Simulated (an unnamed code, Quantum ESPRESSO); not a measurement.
# Work function of Os(0001), 4 layers, one monolayer of Pt on hcp sites, part 3 of 6

Wanted: work functions and the surface dipole of Os(0001), 4 layers, one monolayer of Pt on hcp sites at several levels, with their cost.

Quantum ESPRESSO 7.5; plane-wave DFT, PBE, GBRV ultrasoft pseudopotentials; geometry and cross-check by the unnamed code with PAW datasets.

So far. Step 4 (Electrostatic potential): The vacuum is flat to 0.2 meV/Å, so its level is well defined. Inside the slab the curve depends on the local part of the pseudopotentials; only the vacuum level has a meaning of its own. Step 5 (Macroscopic average): Where the running mean is not flat inside, average.x's window, rounded to the grid, doesn't match the spacings there.

**6. Density by pp.x**

The density shows how far the electrons spill into the vacuum.

rho.in reads:

```
&inputpp
  prefix = 'scf'
  outdir = './out'
  filplot = 'rho.dat'
  plot_num = 0
/
```

Command:

```sh
OMP_NUM_THREADS=1 mpirun -n 4 pp.x -in rho.in > rho.out
```

The program printed:

```text
[banner, memory and clock lines left out]
Program POST-PROC v.7.5 starts

          URL

     ./out/scf.save/

     IMPORTANT: XC functional enforced from input :
     Exchange-correlation= PBE
                           (   1   4   3   4   0   0   0)
     Any further DFT definition will be discarded
     Please, verify this is what you really want

     negative rho (up, down):  6.615E-01 0.000E+00

     Adding external electric field

     Computed dipole along edir(3) :
        Dipole               -0.0031 Ry au,         -0.0079 Debye
        Dipole field         -0.0000 Ry au,

        Potential amp.        0.0032 Ry
        Total length         46.2418 bohr

     Calling punch_plot, plot_num =   0
     Writing data to file  rho.dat
     Message from routine chdens:
     namelist plot not found or invalid, exiting
```

This step gave:

```
electrons by integration : 80.00 e
```

The valence density, planar mean oscillates, so the rows of the table below give means over windows of 1 Å about each position, cut where the curve ends. Its maxima inside the range that stand out by 2 % of the span (Å: e/Å³): 8.0: 1.83, 8.5: 1.85, 10.3: 1.83, 10.6: 1.84, 12.5: 1.84, 12.8: 1.83, 14.5: 1.84, 15.0: 1.85, 16.9: 1.84, 17.3: 1.84. Its minima: 8.3: 1.76, 9.4: 0.419, 10.4: 1.76, 11.6: 0.407, 12.7: 1.76, 13.7: 0.444, 14.7: 1.76, 15.9: 0.317, 17.1: 1.73.

Mean over planes. The valence density, planar mean by z; means over each step:

z (Å), valence density, planar mean (e/Å³) and a bar:
```
        4       0.00 
        5       0.00 
        6       0.01 
        7       0.14 ###
        8       1.44 ##########################
        9       0.92 #################
       10       1.24 ######################
       11       1.14 #####################
       12       1.00 ##################
       13       1.39 #########################
       14       0.86 ###############
       15       1.52 ###########################
       16       0.48 #########
       17       1.67 ##############################
       18       0.47 ########
       19       0.02 
       20       0.00 
       21       0.00
```

Valence density in the ca plane at fractional y = 0.667, with atoms of Os and Pt within 0.2 Å of it. It is the smooth field of the valence electrons, not physical close to the nuclei.

Ten even steps from '0' (-1.9 e/Å³) to '9' (6.6 e/Å³), each cell a mean:
```
67532223222357532223222357642222222222222222
97942222222597942222222487963222222222222222
80953222223680953222222490573222222222222222
99842222222489842222222379953222222222222222
45432233222345432233222345532222222222222222
23222234322223222334322223222222222222222222
22222334322222222334322222222222222222222222
33322233322233322333322223322222222222222222
```
Columns run along c (16.0 Å, from fractional 0.31 to 0.94 of the cell), rows up along a (2.7 Å). Atoms in or near the plane, at fractional coordinates: Os at (0.33, 0.67), Os at (0.50, 0.67), Pt at (0.67, 0.67).

The density integrates to 80.000 electrons, as the 80 of the input ask.

**7. Projected density of states**

projwfc.x splits the states by atom and orbital; the spilling says how much the atomic basis misses.

pdos.in reads:

```
&projwfc
  prefix = 'scf'
  outdir = './out'
  filpdos = 'pdos'
  Emin = -0.067
  Emax = 11.933
  DeltaE = 0.1
  ngauss = 0
  degauss = 0.01
/
```

Command:

```sh
OMP_NUM_THREADS=1 mpirun -n 4 projwfc.x -in pdos.in > pdos.out
```

The program printed:

```text
[banner, memory and clock lines left out]
Program PROJWFC v.7.5 starts

          URL

     ./out/scf.save/

     IMPORTANT: XC functional enforced from input :
     Exchange-correlation= PBE
                           (   1   4   3   4   0   0   0)
     Any further DFT definition will be discarded
     Please, verify this is what you really want

     negative rho (up, down):  6.615E-01 0.000E+00

     Adding external electric field

     Computed dipole along edir(3) :
        Dipole               -0.0031 Ry au,         -0.0079 Debye
        Dipole field         -0.0000 Ry au,

        Potential amp.        0.0032 Ry
        Total length         46.2418 bohr

     Gaussian broadening (read from input): ngauss,degauss=   0    0.010000

     Calling projwave ....
     one sub-group per band group will be used

     linear algebra parallelized on   4 procs

  Problem Sizes
  natomwfc =           64
  nx       =           32
  nbnd     =           48
  nkstot   =           74
  npwx     =         1263
  nkb      =          146

     Atomic states used for projection
     (read from pseudopotential files):

     state #   1: atom   1 (Os ), wfc  1 (l=0 m= 1)
     state #   2: atom   1 (Os ), wfc  2 (l=1 m= 1)
     state #   3: atom   1 (Os ), wfc  2 (l=1 m= 2)
     state #   4: atom   1 (Os ), wfc  2 (l=1 m= 3)
     state #   5: atom   1 (Os ), wfc  3 (l=2 m= 1)
     state #   6: atom   1 (Os ), wfc  3 (l=2 m= 2)
     state #   7: atom   1 (Os ), wfc  3 (l=2 m= 3)
     state #   8: atom   1 (Os ), wfc  3 (l=2 m= 4)
     state #   9: atom   1 (Os ), wfc  3 (l=2 m= 5)
     state #  10: atom   1 (Os ), wfc  4 (l=0 m= 1)
     state #  11: atom   1 (Os ), wfc  5 (l=1 m= 1)
     state #  12: atom   1 (Os ), wfc  5 (l=1 m= 2)
     state #  13: atom   1 (Os ), wfc  5 (l=1 m= 3)
     state #  14: atom   2 (Os ), wfc  1 (l=0 m= 1)
     state #  15: atom   2 (Os ), wfc  2 (l=1 m= 1)
     state #  16: atom   2 (Os ), wfc  2 (l=1 m= 2)
     state #  17: atom   2 (Os ), wfc  2 (l=1 m= 3)
     state #  18: atom   2 (Os ), wfc  3 (l=2 m= 1)
     state #  19: atom   2 (Os ), wfc  3 (l=2 m= 2)
     state #  20: atom   2 (Os ), wfc  3 (l=2 m= 3)
     state #  21: atom   2 (Os ), wfc  3 (l=2 m= 4)
     state #  22: atom   2 (Os ), wfc  3 (l=2 m= 5)
     state #  23: atom   2 (Os ), wfc  4 (l=0 m= 1)
     state #  24: atom   2 (Os ), wfc  5 (l=1 m= 1)
     state #  25: atom   2 (Os ), wfc  5 (l=1 m= 2)
     state #  26: atom   2 (Os ), wfc  5 (l=1 m= 3)
     state #  27: atom   3 (Os ), wfc  1 (l=0 m= 1)
     state #  28: atom   3 (Os ), wfc  2 (l=1 m= 1)
     state #  29: atom   3 (Os ), wfc  2 (l=1 m= 2)
     state #  30: atom   3 (Os ), wfc  2 (l=1 m= 3)
     state #  31: atom   3 (Os ), wfc  3 (l=2 m= 1)
     state #  32: atom   3 (Os ), wfc  3 (l=2 m= 2)
     state #  33: atom   3 (Os ), wfc  3 (l=2 m= 3)
     state #  34: atom   3 (Os ), wfc  3 (l=2 m= 4)
     state #  35: atom   3 (Os ), wfc  3 (l=2 m= 5)
     state #  36: atom   3 (Os ), wfc  4 (l=0 m= 1)
     state #  37: atom   3 (Os ), wfc  5 (l=1 m= 1)
     state #  38: atom   3 (Os ), wfc  5 (l=1 m= 2)
     state #  39: atom   3 (Os ), wfc  5 (l=1 m= 3)
     state #  40: atom   4 (Os ), wfc  1 (l=0 m= 1)
     state #  41: atom   4 (Os ), wfc  2 (l=1 m= 1)
     state #  42: atom   4 (Os ), wfc  2 (l=1 m= 2)
     state #  43: atom   4 (Os ), wfc  2 (l=1 m= 3)
     state #  44: atom   4 (Os ), wfc  3 (l=2 m= 1)
     state #  45: atom   4 (Os ), wfc  3 (l=2 m= 2)
     state #  46: atom   4 (Os ), wfc  3 (l=2 m= 3)
     state #  47: atom   4 (Os ), wfc  3 (l=2 m= 4)
     state #  48: atom   4 (Os ), wfc  3 (l=2 m= 5)
     state #  49: atom   4 (Os ), wfc  4 (l=0 m= 1)
     state #  50: atom   4 (Os ), wfc  5 (l=1 m= 1)
     state #  51: atom   4 (Os ), wfc  5 (l=1 m= 2)
     state #  52: atom   4 (Os ), wfc  5 (l=1 m= 3)
     state #  53: atom   5 (Pt ), wfc  1 (l=1 m= 1)
     state #  54: atom   5 (Pt ), wfc  1 (l=1 m= 2)
     state #  55: atom   5 (Pt ), wfc  1 (l=1 m= 3)
     state #  56: atom   5 (Pt ), wfc  2 (l=2 m= 1)
     state #  57: atom   5 (Pt ), wfc  2 (l=2 m= 2)
     state #  58: atom   5 (Pt ), wfc  2 (l=2 m= 3)
     state #  59: atom   5 (Pt ), wfc  2 (l=2 m= 4)
     state #  60: atom   5 (Pt ), wfc  2 (l=2 m= 5)
     state #  61: atom   5 (Pt ), wfc  3 (l=0 m= 1)
     state #  62: atom   5 (Pt ), wfc  4 (l=1 m= 1)
     state #  63: atom   5 (Pt ), wfc  4 (l=1 m= 2)
     state #  64: atom   5 (Pt ), wfc  4 (l=1 m= 3)

[... projections of each state ...]
Lowdin Charges:

     Atom #   1: total charge =  15.9800, s =  2.4559,
     Atom #   1: total charge =  15.9800, p =  7.0861, pz=  2.2814, px=  2.4023, py=  2.4023,
     Atom #   1: total charge =  15.9800, d =  6.4380, dz2=  1.2258, dxz=  1.3285, dyz=  1.3285, dx2-y2=  1.2777, dxy=  1.2777,
     Atom #   2: total charge =  15.9746, s =  2.3757,
     Atom #   2: total charge =  15.9746, p =  7.1871, pz=  2.4080, px=  2.3896, py=  2.3896,
     Atom #   2: total charge =  15.9746, d =  6.4117, dz2=  1.2711, dxz=  1.2801, dyz=  1.2801, dx2-y2=  1.2902, dxy=  1.2902,
     Atom #   3: total charge =  15.9653, s =  2.3682,
     Atom #   3: total charge =  15.9653, p =  7.1788, pz=  2.4025, px=  2.3881, py=  2.3881,
     Atom #   3: total charge =  15.9653, d =  6.4183, dz2=  1.2512, dxz=  1.2971, dyz=  1.2971, dx2-y2=  1.2864, dxy=  1.2864,
     Atom #   4: total charge =  15.9149, s =  2.3642,
     Atom #   4: total charge =  15.9149, p =  7.1182, pz=  2.3758, px=  2.3712, py=  2.3712,
     Atom #   4: total charge =  15.9149, d =  6.4325, dz2=  1.2515, dxz=  1.2922, dyz=  1.2922, dx2-y2=  1.2983, dxy=  1.2983,
     Atom #   5: total charge =  16.0619, s =  0.4616,
     Atom #   5: total charge =  16.0619, p =  6.9290, pz=  2.2035, px=  2.3628, py=  2.3628,
     Atom #   5: total charge =  16.0619, d =  8.6713, dz2=  1.7815, dxz=  1.7880, dyz=  1.7880, dx2-y2=  1.6568, dxy=  1.6568,
     Spilling Parameter:   0.0013
```

Read from the output:

| Property | Result |
| --- | --- |
| spilling of the projection | 0.0013 |

Projected DOS an atom over height of the atomic layer and energy from the Fermi level. Columns are the atomic layers from the bottom up.

Ten even steps from '0' (0.14 states/eV) to '9' (2.42 states/eV), each cell a mean:
```
64551
32131
43233
51133
42145
31125
62325
43337
95447
75556
44659
45559
12225
43334
45556
13233
23233
35443
13432
03320
02310
00100
```
Columns: height of the atomic layer (Å) from 8.3 to 17.1; rows upwards: energy from the Fermi level (eV) from -8.00 to 1.40.

The atomic orbitals miss 0.1 % of the occupied states; for empty states the projections can miss much more.

**8. SCF with pw.x: open boundaries by the effective screening medium**

Open boundaries by another road: assume_isolated = 'esm' with bc1, the slab centred on z = 0.

esm.in reads:

```
&control
  prefix = 'esm'
  outdir = './out'
  pseudo_dir = './pseudo'
  calculation = 'scf'
  tprnfor = .true.
/
&system
  ibrav = 0
  nat = 5
  ntyp = 2
  ecutwfc = 40
  ecutrho = 200
  occupations = 'smearing'
  smearing = 'mv'
  degauss = 0.02
  assume_isolated = 'esm'
  esm_bc = 'bc1'
/
&electrons
  conv_thr = 1e-07
  mixing_beta = 0.4
  electron_maxstep = 120
  mixing_mode = 'local-TF'
/
ATOMIC_SPECIES
  Os  190.2300  os_pbe_v1.2.uspp.F.UPF
  Pt  195.0840  pt_pbe_v1.4.uspp.F.UPF
CELL_PARAMETERS angstrom
  2.74000000001769 0.00000000000000 0.00000000000000
  1.37000000000884 2.37290960638468 0.00000000000000
  0.00000000000000 0.00000000000000 25.48969000000000
ATOMIC_POSITIONS crystal
  Os  0.666666666667 0.666666666667 -0.172090067862
  Os  -0.000000000000 -0.000000000000 -0.087223206062
  Os  0.666666666667 0.666666666667 -0.001711080989
  Os  -0.000000000000 -0.000000000000 0.081340935131
  Pt  0.666666666667 0.666666666667 0.172090067862
K_POINTS automatic
  12 12 1 0 0 0
```

Command:

```sh
OMP_NUM_THREADS=1 mpirun -n 4 pw.x -nk 4 -in esm.in > esm.out
```

The program printed:

```text
[banner, memory and clock lines left out]
Program PWSCF v.7.5 starts
[citation notice left out]

[...]
Message from routine setup:
[...]
bravais-lattice index     =            0
     lattice parameter (alat)  =       5.1778  a.u.
     unit-cell volume          =    1118.3891 (a.u.)^3
     number of atoms/cell      =            5
     number of atomic types    =            2
     number of electrons       =        80.00
     number of Kohn-Sham states=           48
     kinetic-energy cutoff     =      40.0000  Ry
     charge density cutoff     =     200.0000  Ry
     scf convergence threshold =      1.0E-07
     mixing beta               =       0.4000
     number of iterations used =            8  local-TF  mixing
     Exchange-correlation=  SLA  PW   PBX  PBC
                           (   1   4   3   4   0   0   0)

     Effective Screening Medium Method
     Boundary Conditions: Vacuum-Slab-Vacuum
     total charge in unit cell        =   0.0000
     grid points for fit at edges     =        4

[...]
PseudoPot. # 1 for Os read from file:
     ./pseudo/os_pbe_v1.2.uspp.F.UPF
     Pseudo is Ultrasoft + core correction, Zval = 16.0
     Generated by new atomic code, or converted to UPF format
     Using radial grid of  983 points,  8 beta functions with:
                l(1) =   0
                l(2) =   0
                l(3) =   1
                l(4) =   1
                l(5) =   2
                l(6) =   2
                l(7) =   3
                l(8) =   3
     Q(r) pseudized with  8 coefficients,  rinner =    1.150   1.150   1.150
                                                       1.150   1.150   1.150
                                                       1.150

     PseudoPot. # 2 for Pt read from file:
     ./pseudo/pt_pbe_v1.4.uspp.F.UPF
     Pseudo is Ultrasoft + core correction, Zval = 16.0
     Generated by new atomic code, or converted to UPF format
     Using radial grid of  985 points,  6 beta functions with:
                l(1) =   0
                l(2) =   0
                l(3) =   1
                l(4) =   1
                l(5) =   2
                l(6) =   2
     Q(r) pseudized with  8 coefficients,  rinner =    1.300   1.300   1.300
                                                       1.300   1.300

     atomic species   valence    mass     pseudopotential
     Os               16.00   190.23000     Os( 1.00)
     Pt               16.00   195.08400     Pt( 1.00)

      6 Sym. Ops. (no inversion) found

[...]
number of k points=    19  Marzari-Vanderbilt smearing, width (Ry)=  0.0200
[...]
Dense  grid:    53443 G-vectors     FFT dimensions: (  24,  24, 225)

     Smooth grid:    38353 G-vectors     FFT dimensions: (  24,  24, 200)

     Initial potential from superposition of free atoms

     starting charge      77.4998, renormalised to      80.0000

     negative rho (up, down):  6.810E-01 0.000E+00
     Starting wfcs are   64 randomized atomic wfcs

     Self-consistent Calculation

     iteration #  1     ecut=    40.00 Ry     beta= 0.40
     Davidson diagonalization with overlap
     ethr =  1.00E-02,  avg # of iterations =  1.9

     negative rho (up, down):  6.417E-01 0.000E+00

     total energy              =   -1004.27017756 Ry
     estimated scf accuracy    <      41.76849780 Ry

     iteration #  2     ecut=    40.00 Ry     beta= 0.40
[...]
negative rho (up, down):  6.481E-01 0.000E+00

[...]
total energy              =   -1004.73356273 Ry
     estimated scf accuracy    <       0.96176467 Ry

     iteration #  3     ecut=    40.00 Ry     beta= 0.40
[...]
negative rho (up, down):  6.668E-01 0.000E+00

[...]
total energy              =   -1004.76646785 Ry
     estimated scf accuracy    <       0.57161053 Ry

     iteration #  4     ecut=    40.00 Ry     beta= 0.40
[...]
negative rho (up, down):  6.843E-01 0.000E+00

[...]
total energy              =   -1004.74100722 Ry
     estimated scf accuracy    <       0.14951697 Ry

     iteration #  5     ecut=    40.00 Ry     beta= 0.40
[...]
c_bands:  5 eigenvalues not converged
[...]
negative rho (up, down):  6.794E-01 0.000E+00

[...]
total energy              =   -1004.86040503 Ry
     estimated scf accuracy    <       0.06285057 Ry

     iteration #  6     ecut=    40.00 Ry     beta= 0.40
[...]
negative rho (up, down):  6.795E-01 0.000E+00

[...]
total energy              =   -1004.86404706 Ry
     estimated scf accuracy    <       0.01368511 Ry

[...]
iteration # 36     ecut=    40.00 Ry     beta= 0.40
[...]
negative rho (up, down):  6.608E-01 0.000E+00

[...]
total energy              =   -1004.87803838 Ry
     estimated scf accuracy    <       0.00000047 Ry

     iteration # 37     ecut=    40.00 Ry     beta= 0.40
[...]
negative rho (up, down):  6.608E-01 0.000E+00

[...]
total energy              =   -1004.87803851 Ry
     estimated scf accuracy    <       0.00000030 Ry

     iteration # 38     ecut=    40.00 Ry     beta= 0.40
[...]
negative rho (up, down):  6.608E-01 0.000E+00

[...]
total energy              =   -1004.87802518 Ry
     estimated scf accuracy    <       0.00000012 Ry

     iteration # 39     ecut=    40.00 Ry     beta= 0.40
[...]
negative rho (up, down):  6.609E-01 0.000E+00

[...]
End of self-consistent calculation

          k = 0.0000 0.0000 0.0000 (  4765 PWs)   bands (ev):

   -92.2367 -92.1844 -92.0327 -91.7228 -57.9546 -57.9546 -57.9137 -52.0390
   -51.6559 -51.2469 -51.2469 -51.2117 -51.1661 -51.1661 -50.9945 -50.9945
   -50.9695 -50.6693 -50.6693 -15.9129 -14.6837 -13.5640 -12.9604 -12.8298
    -9.2425  -8.8629  -8.8629  -8.6839  -8.6839  -8.5542  -8.5512  -8.5512
    -8.4166  -8.0191  -8.0191  -7.6163  -7.6163  -7.5964  -6.7133  -6.7133
    -6.0166  -6.0166  -5.7795  -5.1042  -4.9958  -4.9958  -4.0444  -4.0444

          k = 0.0000 0.0962 0.0000 (  4747 PWs)   bands (ev):

   -92.2319 -92.1812 -92.0294 -91.7192 -57.9824 -57.9614 -57.9101 -52.0214
   -51.6564 -51.2887 -51.2719 -51.2618 -51.1768 -51.1604 -51.0439 -51.0048
   -50.9675 -50.7159 -50.6806 -15.6396 -14.4252 -13.2985 -12.7094 -12.5547
    -9.4114  -9.0379  -8.9741  -8.9131  -8.6800  -8.6639  -8.4724  -8.3619
    -8.3481  -8.1401  -7.8788  -7.8166  -7.4880  -7.4449  -7.0482  -6.8044
    -6.4391  -6.0671  -5.9375  -5.4140  -5.0523  -4.6581  -4.0386  -3.6703

[...]
the Fermi energy is    -5.3978 ev

!    total energy              =   -1004.87802566 Ry
     estimated scf accuracy    <       0.00000007 Ry
     smearing contrib. (-TS)   =       0.00096453 Ry
     internal energy E=F+TS    =   -1004.87899019 Ry

     The total energy is F=E-TS. E is the sum of the following terms:
     one-electron contribution =   23429.32514802 Ry
     hartree contribution      =  -11744.32997745 Ry
     xc contribution           =    -206.56865349 Ry
     ewald contribution        =  -12483.30550726 Ry

     convergence has been achieved in  39 iterations

     negative rho (up, down):  6.609E-01 0.000E+00

     Forces acting on atoms (cartesian axes, Ry/au):

     atom    1 type  1   force =     0.00000000    0.00000000    0.01972585
     atom    2 type  1   force =     0.00000000    0.00000000   -0.01857418
     atom    3 type  1   force =     0.00000000    0.00000000   -0.00006561
     atom    4 type  1   force =     0.00000000    0.00000000   -0.00329386
     atom    5 type  2   force =     0.00000000    0.00000000    0.00167055

     Total force =     0.027345     Total SCF correction =     0.002734

[...]
```

This step gave:

```
Fermi energy                                                   : -5.398 eV
vacuum line at the lower end of the cell, over the Fermi level : 5.371 eV
vacuum line at the upper end of the cell, over the Fermi level : 5.425 eV
```

The potential energy, planar mean oscillates, so the rows of the table below give means over windows of 1.13 Å about each position, cut where the curve ends. Its maxima inside the range that stand out by 2 % of the span (Å: eV): -4.4: -10.6, -3.3: -2.76, -2.3: -11.2, -1.1: -2.86, 0.0: -11.3, 1.0: -3.44, 2.0: -11.0, 3.3: -0.826. Its minima: -4.8: -13.6, -4.0: -14.0, -2.6: -14.4, -1.8: -14.5, -0.5: -14.5, 0.3: -14.5, 1.7: -14.2, 2.5: -14.3, 4.4: -26.0.

Electrostatic potential energy of an electron; zero at the Fermi level. The potential energy, planar mean by z; means over each step:

z (Å), potential energy, planar mean (eV) and a bar from the least value:
```
   -12.12        5.4 ##############################
   -11.00        5.4 ##############################
    -9.87        5.4 ##############################
    -8.74        5.4 ##############################
    -7.61        5.3 ##############################
    -6.48        4.9 #############################
    -5.35       -3.2 #################
    -4.22      -11.9 #####
    -3.09       -7.6 ###########
    -1.96      -11.9 #####
    -0.83       -8.1 ##########
     0.30      -11.3 #####
     1.43       -9.2 #########
     2.56       -9.8 ########
     3.69      -10.0 #######
     4.82      -15.1 
     5.95        4.0 ############################
     7.08        5.4 ##############################
     8.21        5.4 ##############################
     9.34        5.4 ##############################
    10.47        5.4 ##############################
    11.60        5.4 ##############################
```

The vacuum levels are read from the outermost 0.7 Å of the cell on either side.

The run needed 39 iterations to bring the estimated error under 1e-07 Ry; the largest force on any atom, held or free, is 0.51 eV/Å.

The upper level is 5.425 eV against 5.419 eV from the periodic run.

(Continued in part 4 of 6.)

[Logs are printed without paths, hosts, clocks, repeated set-up lines and the standing remarks that a program may print on its own settings, such as how far it seeks lower states.]

[Hosts, paths, dates, database ids (printed as entryN), source tags and the programs' standing remarks are cut or masked in the printed files.]

[Maps of the electrostatic potential energy from the unnamed code leave out the sawtooth potential of an applied field or a dipole correction, so their vacuum need not be flat; planar profiles and work functions include it.]
